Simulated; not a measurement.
# Mo wire along [100], 8 atoms a period: bands by functional and under strain, part 2 of 2

Wanted: the relaxed geometry and the bands of the Mo wire along [100], 8 atoms a period.

DFT PBE, plane waves, PAW; relaxation of a wire's period (the session's first sound run).

So far. Step 6 (Levels at the same atoms, cutoff 500 eV, k-mesh 1×1×20): Bands cross the Fermi level, as under PBE at the relaxed period. Step 7 (Two-component spinors, k-mesh 1×1×17): Bands cross the Fermi level, as under PBE at the relaxed period, with no moment.

## (8) Strain along the wire, period over the relaxed period 0.97, k-mesh 1×1×20 (continued)

Electronic bands along the path, in eV, zero at the Fermi level:

```csv
point,band 53,band 54,band 55,band 56,band 57,band 58,band 59,band 60
Γ,-0.88,-0.51,-0.29,-0.24,-0.14,-0.02,0.03,0.18
halfway,-1.10,-0.70,-0.62,-0.17,0.11,0.42,0.56,0.61
Z,-0.47,0.20,0.20,0.44,0.55,0.68,0.88,1.05
```

Bands cross the Fermi level, as under PBE at the relaxed period.

## (9) Strain along the wire, period over the relaxed period 0.94, k-mesh 1×1×21

The period is set to 0.94 times the relaxed one and the atoms relax within it: strain changes bond lengths and angles, which shifts the bands against each other. Against the first PBE run of this kind, the mesh along the wire has 21 points against 26.

The cell differs from the one that the last finished run ended in (c 3.002 → 2.909 Å).

File input.yaml:

```yaml
crystal:
  lattice:
    - [13.12, 0.0, 0.0]
    - [0.0, 11.54, 0.0]
    - [0.0, 0.0, 2.9093858767]
  atoms:
    - { symbol: Mo, position: [0.277715959, 0.41720644, 0.0] }
    - { symbol: Mo, position: [0.5, 0.43834271, 0.0] }
    - { symbol: Mo, position: [0.5, 0.690090102, 0.0] }
    - { symbol: Mo, position: [0.722284041, 0.41720644, 0.0] }
    - { symbol: Mo, position: [0.372883367, 0.307083274, 0.5] }
    - { symbol: Mo, position: [0.385543774, 0.574578803, 0.5] }
    - { symbol: Mo, position: [0.627116633, 0.307083274, 0.5] }
    - { symbol: Mo, position: [0.614456226, 0.574578803, 0.5] }
kpoints:
  mp_grid: { grid: [1, 1, 21] }
  band_path: { path: ["Γ", Z], npoints: 50 }
scf:
  occupations: { method: fermi_dirac, width: 0.05 }
hamiltonian:
  xc: pbe
relax:
  max_steps: 40
  f_tol: 0.02
output:
  stress: true
```

Command:

```bash
$ dft run input.yaml --threads 4 --pin off --max-ram 16384MiB --backend cpu --events-out ev --progress --plain --runs-dir out
```

Run time: 1.8 min. Hardware: 4 threads of Arm Neoverse V1, shared host; peak memory 1.4 GiB; 6.9 min of CPU time.

Relaxation path:

```csv
step,energy less that of the first step (eV),largest force component (eV/Å)
1,0.0000,1.4852
2,-0.0971,0.6061
3,-0.3259,0.5571
4,-0.3675,0.3738
5,-0.3887,0.1526
6,-0.3803,0.5533
7,-0.4011,0.0744
8,-0.4032,0.1098
9,-0.4042,0.0420
10,-0.4047,0.0544
11,-0.4050,0.0045
12,-0.4050,0.0044
```

Relaxation step 6 was tried and not accepted.

The run keeps the 4 symmetry operations that it works with, so distortions that break them were not tested.

The atoms that moved most (Å):

```csv
atom,dx,dy,dz,length
Mo5,0.252,-0.163,0.000,0.301
Mo7,-0.252,-0.163,0.000,0.301
Mo6,-0.097,0.100,0.000,0.139
Mo8,0.097,0.100,0.000,0.139
Mo2,0.000,0.128,0.000,0.128
Mo4,-0.111,-0.060,0.000,0.127
Mo1,0.111,-0.060,0.000,0.127
Mo3,0.000,0.119,0.000,0.119
```

The relaxed structure:

```cif
data_structure
_symmetry_space_group_name_H-M 'P 1'
_symmetry_Int_Tables_number 1
_cell_length_a 13.1200
_cell_length_b 11.5400
_cell_length_c 2.9094
_cell_angle_alpha 90.000
_cell_angle_beta 90.000
_cell_angle_gamma 90.000
_cell_volume 440.49
loop_
_atom_site_label
_atom_site_type_symbol
_atom_site_fract_x
_atom_site_fract_y
_atom_site_fract_z
_atom_site_occupancy
Mo1 Mo 0.28620 0.41197 0.00000 1
Mo2 Mo 0.50000 0.44943 0.00000 1
Mo3 Mo 0.50000 0.70044 0.00000 1
Mo4 Mo 0.71380 0.41197 0.00000 1
Mo5 Mo 0.39213 0.29296 0.50000 1
Mo6 Mo 0.37814 0.58322 0.50000 1
Mo7 Mo 0.60787 0.29296 0.50000 1
Mo8 Mo 0.62186 0.58322 0.50000 1
```

This step gave:

- energy at zero smearing: -39634.6364 eV

Bands cross the Fermi level, as under PBE at the relaxed period.

## (10) A repeat with changed settings

This step: DFT LDA, plane waves, PAW; bands of a perfect wire at the PBE geometry; changed: magnetization = null, crystal.atoms[0].spin = 2.0, scf.max_iter = 80.

The input of the band run (LDA) is made doubtful on purpose.

File input.yaml:

```yaml
crystal:
  lattice:
    - [13.12, 0.0, 0.0]
    - [0.0, 11.54, 0.0]
    - [0.0, 0.0, 3.0950913582]
  atoms:
    - { symbol: Mo, position: [0.277715959, 0.41720644, 0.0], spin: 2.0 }
    - { symbol: Mo, position: [0.5, 0.43834271, 0.0] }
    - { symbol: Mo, position: [0.5, 0.690090102, 0.0] }
    - { symbol: Mo, position: [0.722284041, 0.41720644, 0.0] }
    - { symbol: Mo, position: [0.372883367, 0.307083274, 0.5] }
    - { symbol: Mo, position: [0.385543774, 0.574578803, 0.5] }
    - { symbol: Mo, position: [0.627116633, 0.307083274, 0.5] }
    - { symbol: Mo, position: [0.614456226, 0.574578803, 0.5] }
kpoints:
  mp_grid: { grid: [1, 1, 20] }
  band_path: { path: ["Γ", Z], npoints: 50 }
scf:
  occupations: { method: fermi_dirac, width: 0.05 }
  max_iter: 80
hamiltonian:
  xc: lda
```

Elapsed: 0.03 s, on 4 threads; peak memory 0.03 GiB.

The program refused the input before any cycle.

The program's message: “Error: inconsistent input (magnetization.spin_polarized): false but per-atom `spin:`, `per_species`, `initial_magnetization`, `magnetic_field`, or `spin_locking` is set”

The change that led to it: magnetization = null and crystal.atoms[0].spin = 2.0.

## (11) The same system on other settings

This step: DFT LDA, plane waves, PAW; bands of a perfect wire at the PBE geometry; changed: magnetization = {"spin_polarized": true, "spin_orbit": true}, hamiltonian.pseudopotentials = {"kind": "nc"}, scf.max_iter = 60.

input.yaml, as its differences from that of step 10:

```diff
@@ -6,3 +6,3 @@
   atoms:
-    - { symbol: Mo, position: [0.277715959, 0.41720644, 0.0], spin: 2.0 }
+    - { symbol: Mo, position: [0.277715959, 0.41720644, 0.0] }
     - { symbol: Mo, position: [0.5, 0.43834271, 0.0] }
@@ -19,4 +19,8 @@
   occupations: { method: fermi_dirac, width: 0.05 }
-  max_iter: 80
+  max_iter: 60
 hamiltonian:
   xc: lda
+  pseudopotentials: { kind: nc }
+magnetization:
+  spin_polarized: true
+  spin_orbit: true
```

Run time: 0.02 s. Hardware: 4 threads; peak memory 0.031 GiB.

The program refused the input before any cycle.

The program's message: “Error: 2 input errors — fix all and re-run”

The change that led to it: magnetization and hamiltonian.pseudopotentials = {"kind": "nc"}.

## (12) Results

```json
{"cell length, PBE": "3.095 Å", "gap, period scaled by 0.97": "none", "gap, period scaled by 0.94": "none", "ballistic conductance by band crossings, a lower bound, PBE": "5 G₀"}
```

In words: Under PBE the cell's length is 3.10 Å, and the bands cross the Fermi level 5 times between Γ and Z, which gives a perfect wire at least 5 G₀ (opposite crossings within one step of the path cancel in such a count).

[Logs are printed without paths, hosts, clocks, repeated set-up lines and the standing remarks that a program may print on its own settings, such as how far it seeks lower states.]

[Hosts, paths, dates, database ids (printed as entryN), source tags and the programs' standing remarks are cut or masked in the printed files.]
